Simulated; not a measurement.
**Simulated STM of Cr monolayer on Nb(110), started antiferromagnetic**

What would an STM show on Cr monolayer on Nb(110), started antiferromagnetic at several biases?

Program: an electronic-structure code. Level of theory: plane-wave DFT, PBE, built-in PAW, in the first sound run; inputs show where later runs differ. Results are calculated unless marked as measured.

Most raw output is cut from this account.

## 1. The structure

The cell holds 10 atoms: 8 Nb and 2 Cr. Its edges and angles: a = 4.667 Å, b = 3.300 Å, c = 26.120 Å, α = 90.0°, β = 90.0°, γ = 90.0°. Vacuum lies along c.

## 2. Relaxation

The structure is relaxed first, because levels and dipoles at a surface follow the positions of the outer atoms.

Contents of input.yaml:

```yaml
crystal:
  lattice:
    - [4.6669047558, 0.0, 0.0]
    - [0.0, 3.3, 0.0]
    - [0.0, 0.0, 26.1203839893]
  atoms:
    - { symbol: Nb, position: [0.0, 0.0, 0.3254163493] }
    - { symbol: Nb, position: [0.5, 0.5, 0.3254163493] }
    - { symbol: Nb, position: [0.0, 0.5, 0.4147508851] }
    - { symbol: Nb, position: [0.5, 0.0, 0.4147508851] }
    - { symbol: Nb, position: [0.0, 0.0, 0.5040854208] }
    - { symbol: Nb, position: [0.5, 0.5, 0.5040854208] }
    - { symbol: Nb, position: [0.0, 0.5, 0.5934199566] }
    - { symbol: Nb, position: [0.5, 0.0, 0.5934199566] }
    - { symbol: Cr, position: [0.0, 0.0, 0.6745836507], spin: 3.0 }
    - { symbol: Cr, position: [0.5, 0.5, 0.6745836507], spin: -3.0 }
magnetization:
  spin_polarized: true
kpoints:
  mp_grid: { grid: [6, 8, 1] }
hamiltonian:
  xc: pbe
scf:
  occupations: { method: fermi_dirac, width: 0.1 }
  convergence: { dr2_threshold: 1.0e-08 }
efield:
  axis: 3
  dipole_correction: true
  ramp_position: 0.97
  ramp_width: 0.06
relax:
  f_tol: 0.015
  max_steps: 90
  constraints: [{ sites: [0, 1, 2, 3] }]
output:
  write_potential: true
  write_density: true
  volumetric_format: npy
```

Command:

```
> dft run input.yaml --threads 8 --pin off --max-ram 12288MiB --backend cpu --events-out ev --progress --plain --runs-dir out
```

It took 83 s on 8 threads of Arm Neoverse V2, shared host; peak memory 2 GiB.

The steps of the relaxation:

```tsv
step	energy less that of the first step (eV)	largest force component (eV/Å)
1	0.0000	0.1166
2	0.0010	0.0731
3	-0.0030	0.0061
```

Relaxation step 2 was tried and not accepted.

The run keeps the 4 symmetry operations that it works with, so distortions that break them were not tested.

The atoms that moved most (Å):

```tsv
atom	dx	dy	dz	length
Nb8	0.000	0.000	0.032	0.032
Nb7	0.000	0.000	0.032	0.032
Nb6	0.000	0.000	0.015	0.015
Nb5	0.000	0.000	0.014	0.014
Cr10	0.000	0.000	0.012	0.012
Cr9	0.000	0.000	0.012	0.012
```

This step gave:

```
energy at zero smearing        : -43168.7162 eV
work function, upper face      : 3.942 eV
work function, lower face      : 4.538 eV
dipole along the normal        : 0.05065 e·Å
step between the vacuum levels : -0.5951 eV
```

Site moment by atom:

```tsv
atom	site moment (μB)
Nb1	0.02
Nb2	-0.02
Nb3	0.01
Nb4	-0.01
Nb5	-0.06
Nb6	0.06
Nb7	-0.21
Nb8	0.21
Cr9	2.92
Cr10	-2.92
```

The relaxation took 3 steps and lowered the energy by 0.0030 eV; the largest force on the free atoms ends at 0.0061 eV/Å.

The work function of the upper face is 3.94 eV.

## 3. Band densities for the images

This step: plane-wave DFT, PBE, built-in PAW; Tersoff-Hamann images.

In the Tersoff-Hamann model the current follows the density of the states between the Fermi level and the bias, at the tip's place. That density is a faint tail, so the mesh is dense, empty bands are added and converged tightly, and narrow windows give the spectrum.

Contents of input.yaml:

```yaml
crystal:
  lattice:
    - [4.6669047558, 0.0, 0.0]
    - [0.0, 3.3, 0.0]
    - [0.0, 0.0, 26.1203839893]
  atoms:
    - { symbol: Nb, position: [0.0, 0.0, 0.3254163493] }
    - { symbol: Nb, position: [0.5, 0.5, 0.3254163493] }
    - { symbol: Nb, position: [0.0, 0.5, 0.4147508851] }
    - { symbol: Nb, position: [0.5, 0.0, 0.4147508851] }
    - { symbol: Nb, position: [0.0, 0.0, 0.5046405409] }
    - { symbol: Nb, position: [0.5, 0.5, 0.5046405575] }
    - { symbol: Nb, position: [0.0, 0.5, 0.5946384038] }
    - { symbol: Nb, position: [0.5, 0.0, 0.594638421] }
    - { symbol: Cr, position: [0.0, 0.0, 0.6750540191], spin: 3.0 }
    - { symbol: Cr, position: [0.5, 0.5, 0.6750540347], spin: -3.0 }
magnetization:
  spin_polarized: true
kpoints:
  mp_grid: { grid: [14, 18, 1] }
hamiltonian:
  xc: pbe
scf:
  occupations: { method: fermi_dirac, width: 0.05 }
  convergence: { dr2_threshold: 1.0e-09 }
  n_extra_bands: 22
efield:
  axis: 3
  dipole_correction: true
  ramp_position: 0.97
  ramp_width: 0.06
output:
  band_densities:
    - { e_range: [-0.3, 0] }
    - { e_range: [-1.0, 0] }
    - { e_range: [-2.0, 0] }
    - { e_range: [0, 0.3] }
    - { e_range: [0, 1.0] }
    - { e_range: [0, 2.0] }
    - { e_range: [-2.0, -1.8] }
    - { e_range: [-1.8, -1.6] }
    - { e_range: [-1.6, -1.4] }
    - { e_range: [-1.4, -1.2] }
    - { e_range: [-1.2, -1.0] }
    - { e_range: [-1.0, -0.8] }
    - { e_range: [-0.8, -0.6] }
    - { e_range: [-0.6, -0.4] }
    - { e_range: [-0.4, -0.2] }
    - { e_range: [-0.2, 0.0] }
    - { e_range: [0.0, 0.2] }
    - { e_range: [0.2, 0.4] }
    - { e_range: [0.4, 0.6] }
    - { e_range: [0.6, 0.8] }
    - { e_range: [0.8, 1.0] }
    - { e_range: [1.0, 1.2] }
    - { e_range: [1.2, 1.4] }
    - { e_range: [1.4, 1.6] }
    - { e_range: [1.6, 1.8] }
    - { e_range: [1.8, 2.0] }
  band_residual_tolerance: 0.0001
  dos: { projected: true, e_range: [-5, 4] }
  write_potential: true
  write_density: true
  volumetric_format: npy
```

It took 3.4 min on 8 threads; peak memory 5.8 GiB; 26 min of CPU time.

Numbers from this step:

- energy at zero smearing: -43168.7052 eV
- work function, upper face: 3.927 eV
- work function, lower face: 4.549 eV
- dipole along the normal: 0.05291 e·Å
- decay constant at -0.3 V: 1.102 Å⁻¹
- decay constant at -1 V: 1.101 Å⁻¹
- decay constant at -2 V: 1.129 Å⁻¹
- decay constant at +0.3 V: 0.9986 Å⁻¹
- decay constant at +1 V: 0.9610 Å⁻¹
- decay constant at +2 V: 0.8592 Å⁻¹
- step between the vacuum levels: -0.6217 eV

Tip height over the top atom over a1 and a2. Constant current at the density 4.082e-04 e/Å^3, sample bias +0.3 V, tip polarisation 0.4 along the up spin.

Values in Å, 22 rows by 16 columns, each cell a mean:
```
3.08 3.08 3.07 3.05 3.02 2.99 2.96 2.94 2.93 2.94 2.96 2.99 3.02 3.05 3.07 3.08
3.08 3.07 3.06 3.05 3.02 2.99 2.96 2.94 2.93 2.94 2.96 2.99 3.02 3.05 3.06 3.07
3.07 3.07 3.06 3.04 3.02 2.99 2.96 2.93 2.93 2.93 2.96 2.99 3.02 3.04 3.06 3.07
3.06 3.06 3.05 3.04 3.01 2.99 2.96 2.93 2.93 2.93 2.96 2.99 3.01 3.04 3.05 3.06
3.06 3.05 3.05 3.03 3.01 2.98 2.95 2.93 2.92 2.93 2.95 2.98 3.01 3.03 3.05 3.05
3.05 3.04 3.04 3.02 3.00 2.98 2.95 2.93 2.92 2.93 2.95 2.98 3.00 3.02 3.04 3.04
3.04 3.04 3.03 3.02 3.00 2.98 2.95 2.93 2.93 2.93 2.95 2.98 3.00 3.02 3.03 3.04
3.03 3.03 3.02 3.01 2.99 2.97 2.95 2.93 2.93 2.93 2.95 2.97 2.99 3.01 3.02 3.03
3.03 3.02 3.02 3.01 2.99 2.97 2.95 2.93 2.93 2.93 2.95 2.97 2.99 3.01 3.02 3.02
3.02 3.02 3.01 3.00 2.99 2.97 2.95 2.93 2.93 2.93 2.95 2.97 2.99 3.00 3.01 3.02
3.02 3.02 3.01 3.00 2.99 2.97 2.95 2.93 2.93 2.93 2.95 2.97 2.99 3.00 3.01 3.02
3.02 3.02 3.01 3.00 2.99 2.97 2.95 2.93 2.93 2.93 2.95 2.97 2.99 3.00 3.01 3.02
3.02 3.02 3.02 3.01 2.99 2.97 2.95 2.93 2.93 2.93 2.95 2.97 2.99 3.01 3.02 3.02
3.03 3.03 3.02 3.01 2.99 2.97 2.95 2.93 2.93 2.93 2.95 2.97 2.99 3.01 3.02 3.03
3.04 3.04 3.03 3.02 3.00 2.98 2.95 2.93 2.93 2.93 2.95 2.98 3.00 3.02 3.03 3.04
3.05 3.04 3.04 3.02 3.00 2.98 2.95 2.93 2.93 2.93 2.95 2.98 3.00 3.02 3.04 3.04
3.06 3.05 3.04 3.03 3.01 2.98 2.95 2.93 2.92 2.93 2.95 2.98 3.01 3.03 3.04 3.05
3.06 3.06 3.05 3.04 3.01 2.98 2.96 2.93 2.93 2.93 2.96 2.98 3.01 3.04 3.05 3.06
3.07 3.07 3.06 3.04 3.02 2.99 2.96 2.93 2.93 2.93 2.96 2.99 3.02 3.04 3.06 3.07
3.08 3.07 3.06 3.04 3.02 2.99 2.96 2.93 2.93 2.93 2.96 2.99 3.02 3.04 3.06 3.07
3.08 3.08 3.07 3.05 3.02 2.99 2.96 2.94 2.93 2.94 2.96 2.99 3.02 3.05 3.07 3.08
3.08 3.08 3.07 3.05 3.02 2.99 2.96 2.94 2.93 2.94 2.96 2.99 3.02 3.05 3.07 3.08
```
Columns: a1 from 0 to 0.938; rows upwards: a2 from 0 to 0.958.

Tip height over the top atom over a1 and a2. Constant current at the density 3.289e-03 e/Å^3, sample bias +2 V, tip polarisation 0.4 along the up spin.

Ten even steps from '_' (2.973 Å) to '@' (3.061 Å):
```
@@@@%%**++--..______..--++**%%@@
@@@@%%**==--..______..--==**%%@@
%%%%##**==--..______..--==**##%%
####**++==::..______..::==++**##
****++==--::..______..::--==++**
++++==--::::....__....::::--==++
==----::::......__......::::----
::::::::..................::::::
................................
__________..............________
____________..........__________
____________..........__________
____________..........__________
__________..............________
................................
::::::::..................::::::
==----::::......__......::::----
++++==--::::....__....::::--==++
****++==--::..______..::--==++**
####**++==::..______..::==++**##
%%%%##**==--..______..--==**##%%
@@@@%%**==--..______..--==**%%@@
@@@@%%**++--..______..--++**%%@@
@@@@%%##++--..______..--++##%%@@
```
Columns: a1 from 0 to 0.938; rows upwards: a2 from 0 to 0.958.

Tip height over the top atom over a1 and a2. Constant current at the density 7.409e-04 e/Å^3, sample bias -1 V, tip polarisation 0.4 along the up spin.

Ten even steps from '_' (2.93 Å) to '@' (3.05 Å):
```
@@@@@@@@##**==--::--==**##@@@@@@
@@@@@@%%##**==--::--==**##%%@@@@
@@@@@@%%##++==--::--==++##%%@@@@
@@@@%%%%##++==::::::==++##%%%%@@
%%%%%%##**++--::..::--++**##%%%%
%%%%%%##**==--......--==**##%%%%
%%%%####**==::......::==**####%%
######**++==::..__..::==++**####
######**++--::______::--++**####
######**++--..______..--++**####
####****++--..______..--++****##
####****==--..______..--==****##
####****++--..______..--++****##
######**++--..______..--++**####
######**++--::______::--++**####
######**++==::..__..::==++**####
%%%%####**==::......::==**####%%
%%%%%%##**==--......--==**##%%%%
%%%%%%##**++--::..::--++**##%%%%
@@@@%%%%##++==::::::==++##%%%%@@
@@@@@@%%##++==--::--==++##%%@@@@
@@@@@@%%##**==--::--==**##%%@@@@
@@@@@@@@##**==--::--==**##@@@@@@
@@@@@@@@##**==--::--==**##@@@@@@
```
Columns: a1 from 0 to 0.938; rows upwards: a2 from 0 to 0.958.

Tip height over the top atom over a1 and a2. Constant current at the density 9.458e-04 e/Å^3, sample bias -2 V.

Ten even steps from '_' (2.981 Å) to '@' (3.009 Å):
```
__..--**%%@@@@%%%%%%@@@@%%**--..
__..==##%%@@@@%%##%%@@@@%%##==..
..::==##%%@@%%######%%@@%%##==::
::--++##@@@@%%##**##%%@@@@##++--
--==**%%@@%%##**++**##%%@@%%**==
==++**%%@@%%**++==++**%%@@%%**++
++**##%%@@%%**==--==**%%@@%%##**
**##%%@@@@##++--::--++##@@@@%%##
####%%@@%%##==::..::==##%%@@%%##
##%%@@@@%%##==..__..==##%%@@@@%%
%%%%@@@@%%**--..__..--**%%@@@@%%
%%%%@@@@%%**--..__..--**%%@@@@%%
%%%%@@@@%%**--..__..--**%%@@@@%%
##%%@@@@%%##==..__..==##%%@@@@%%
####%%@@%%##==::..::==##%%@@%%##
**##%%@@@@##++--::--++##@@@@%%##
++**##%%@@%%**==--==**%%@@%%##**
==++**%%@@%%**++==++**%%@@%%**++
--==**%%@@%%##**++**##%%@@%%**==
::--++##@@@@%%##**##%%@@@@##++--
..::==##%%@@%%######%%@@%%##==::
__..==##%%@@@@%%##%%@@@@%%##==..
__..--**%%@@@@%%%%%%@@@@%%**--..
__..--**%%@@@@%%%%%%@@@@%%**--..
```
Columns: a1 from 0 to 0.938; rows upwards: a2 from 0 to 0.958.

Density over a1 and a2. Constant height 5 Å over the top atom, sample bias -0.3 V.

Ten even steps from '_' (2.70 × 1e-6 e/Å³) to '@' (2.75 × 1e-6 e/Å³):
```
__..--**##@@@@@@@@@@@@@@##**--..
__..--**##%%@@@@@@@@@@%%##**--..
..::==**##%%%%%%%%%%%%%%##**==::
::--++**%%%%%%######%%%%%%**++--
====**##%%%%##******##%%%%##**==
++++**##%%##**++++++**##%%##**++
****##%%%%##**======**##%%%%##**
####%%%%%%**++--::--++**%%%%%%##
%%%%%%%%##**==::..::==**##%%%%%%
@@@@@@%%##**--..__..--**##%%@@@@
@@@@@@@@##**--..__..--**##@@@@@@
@@@@@@@@##**--______--**##@@@@@@
@@@@@@@@##**--..__..--**##@@@@@@
@@@@@@%%##**--..__..--**##%%@@@@
%%%%%%%%##**==::..::==**##%%%%%%
####%%%%%%**++--::--++**%%%%%%##
****##%%%%##**======**##%%%%##**
++++**##%%##**++++++**##%%##**++
====**##%%%%##******##%%%%##**==
::--++**%%%%%%######%%%%%%**++--
..::==**##%%%%%%%%%%%%%%##**==::
__..--**##%%@@@@@@@@@@%%##**--..
__..--**##@@@@@@@@@@@@@@##**--..
____--**##@@@@@@@@@@@@@@##**--__
```
Columns: a1 from 0 to 0.938; rows upwards: a2 from 0 to 0.958.

Local density of states 4 A over the top atom against energy, zero at the Fermi level; values in e/(Å³ eV):

```tsv
energy (eV)	mean over the cell	over the first top atom	over the second top atom	over Cr (atom 9)	over Nb (atom 7)
-1.90	5.6e-6	5.7e-6	5.7e-6	5.7e-6	5.7e-6
-1.70	1.8e-5	1.6e-5	1.6e-5	1.6e-5	1.9e-5
-1.50	1.7e-5	1.5e-5	1.5e-5	1.5e-5	1.8e-5
-1.30	1.4e-5	1.2e-5	1.2e-5	1.2e-5	1.5e-5
-1.10	2.7e-5	2.5e-5	2.5e-5	2.5e-5	2.8e-5
-0.90	1.3e-4	1.3e-4	1.3e-4	1.3e-4	1.3e-4
-0.70	1.1e-4	1.1e-4	1.1e-4	1.1e-4	1.1e-4
-0.50	4.0e-5	3.8e-5	3.8e-5	3.8e-5	4.0e-5
-0.30	3.7e-5	3.4e-5	3.4e-5	3.4e-5	3.8e-5
-0.10	1.1e-4	1.1e-4	1.1e-4	1.1e-4	1.1e-4
0.10	1.2e-4	1.2e-4	1.2e-4	1.2e-4	1.1e-4
0.30	3.6e-4	3.7e-4	3.7e-4	3.7e-4	3.6e-4
0.50	4.2e-4	4.2e-4	4.2e-4	4.2e-4	4.1e-4
0.70	2.9e-4	2.9e-4	2.9e-4	2.9e-4	2.8e-4
0.90	1.4e-4	1.4e-4	1.4e-4	1.4e-4	1.3e-4
1.10	1.6e-4	1.6e-4	1.6e-4	1.6e-4	1.6e-4
1.30	2.3e-4	2.2e-4	2.2e-4	2.2e-4	2.3e-4
1.50	2.4e-4	2.4e-4	2.4e-4	2.4e-4	2.5e-4
1.70	3.7e-4	3.8e-4	3.8e-4	3.8e-4	3.6e-4
1.90	7.0e-4	7.2e-4	7.2e-4	7.2e-4	6.8e-4
```

Table of spin polarisation of the vacuum states at 4 A by energy, zero at the Fermi level:

```tsv
energy (eV)	mean over the cell	over the first top atom	over the second top atom	over Cr (atom 9)	over Nb (atom 7)
-1.90	-1.7e-7	0.352	-0.352	0.352	0.319
-1.70	2.7e-7	-0.363	0.363	-0.363	-0.143
-1.50	-4.4e-7	-0.267	0.267	-0.267	0.0981
-1.30	-1.0e-6	-0.0552	0.0552	-0.0552	0.387
-1.10	2.9e-7	0.0103	-0.0102	0.0103	0.145
-0.90	-1.8e-7	0.102	-0.102	0.102	0.0596
-0.70	-1.9e-7	0.191	-0.191	0.191	0.0916
-0.50	-4.1e-7	0.193	-0.193	0.193	0.148
-0.30	-3.0e-7	0.0492	-0.0492	0.0492	-0.0540
-0.10	-6.4e-9	0.465	-0.465	0.465	0.342
0.10	-1.5e-7	0.193	-0.193	0.193	0.0892
0.30	-4.6e-7	0.368	-0.368	0.368	0.296
0.50	-1.6e-6	0.319	-0.319	0.319	0.253
0.70	2.4e-7	0.172	-0.172	0.172	0.116
0.90	-1.3e-6	0.365	-0.365	0.365	0.126
1.10	1.4e-7	0.264	-0.264	0.264	0.0106
1.30	-4.4e-7	0.0996	-0.0996	0.0996	-0.175
1.50	-4.6e-7	0.00618	-0.00619	0.00618	-0.197
1.70	-1.2e-6	-0.122	0.122	-0.122	-0.145
1.90	6.6e-7	-0.268	0.268	-0.268	-0.246
```

States from -1 to 0 eV. Planar mean of the window's density against height over the top atom:

```tsv
height over the top atom (Å)	planar mean of the window's density (e/Å³)
1.50	0.0155
1.75	0.00972
2.00	0.00593
2.25	0.00357
2.50	0.00213
2.75	0.00126
3.00	7.4e-4
3.25	4.3e-4
3.50	2.5e-4
3.75	1.5e-4
4.00	8.5e-5
4.25	4.9e-5
4.50	2.8e-5
4.75	1.6e-5
5.00	9.1e-6
5.25	5.1e-6
5.50	2.9e-6
5.75	1.6e-6
6.00	9.3e-7
6.25	5.2e-7
6.50	3.0e-7
6.75	1.7e-7
```

Projected DOS per atom over height of the atomic layer and energy from the Fermi level. Layers: Nb2 Nb2 Nb2 Nb2 Cr2 from below.

Ten even steps from '_' (0.07 states/eV) to '@' (3.20 states/eV), each cell a mean:
```
++======::
====--==++
----::--++
--::..::++
--....::%%
--......--
::......::
--....::--
==------==
**======--
++--====**
==--==::++
******--@@
::..::--**
::--::::--
==++--++--
::==--==::
..::----..
______..__
__________
__________
__________
```
Columns: height of the atomic layer (Å) from 8.5 to 17.6 (not evenly spaced); rows upwards: energy from the Fermi level (eV) from -4.97 to 3.15.

Spin density in the ca plane at fractional y = 0.000, with atoms of Nb and Cr within 0.2 Å of it.

Values in e/Å³, 7 rows by 16 columns, each cell a mean:
```
0.0 0.0 0.0 0.0 0.0 0.0 0.0 0.0 0.5 1.2 0.1 0.0 0.0 0.0 0.0 0.0
0.0 0.0 0.0 0.0 0.0 0.0 0.0 0.0 0.1 0.1 0.0 0.0 0.0 0.0 0.0 0.0
0.0 0.0 0.0 0.0 0.0 0.0 0.0 0.0 0.0 0.0 0.0 0.0 0.0 0.0 0.0 0.0
0.0 0.0 0.0 0.0 0.0 0.0 0.0 0.0 0.0 0.0 0.0 0.0 0.0 0.0 0.0 0.0
0.0 0.0 0.0 0.0 0.0 0.0 0.0 0.0 0.0 0.0 0.0 0.0 0.0 0.0 0.0 0.0
0.0 0.0 0.0 0.0 0.0 0.0 0.0 0.0 0.1 0.2 0.0 0.0 0.0 0.0 0.0 0.0
0.0 0.0 0.0 0.0 0.0 0.0 0.0 0.0 0.8 1.8 0.1 0.0 0.0 0.0 0.0 0.0
```
Columns run along c (16.0 Å, from fractional 0.33 to 0.94 of the cell), rows up along a (4.7 Å). Atoms in or near the plane, at fractional coordinates: Nb at (0.41, 0.50), Nb at (0.50, 0.00), Nb at (0.59, 0.50), Cr at (0.68, 0.00).

[end of part 1 of 3]

[Logs are printed without paths, hosts, clocks, repeated set-up lines and the standing remarks that a program may print on its own settings, such as how far it seeks lower states.]

[Hosts, paths, dates, database ids (printed as entryN), source tags and the programs' standing remarks are cut or masked in the printed files.]
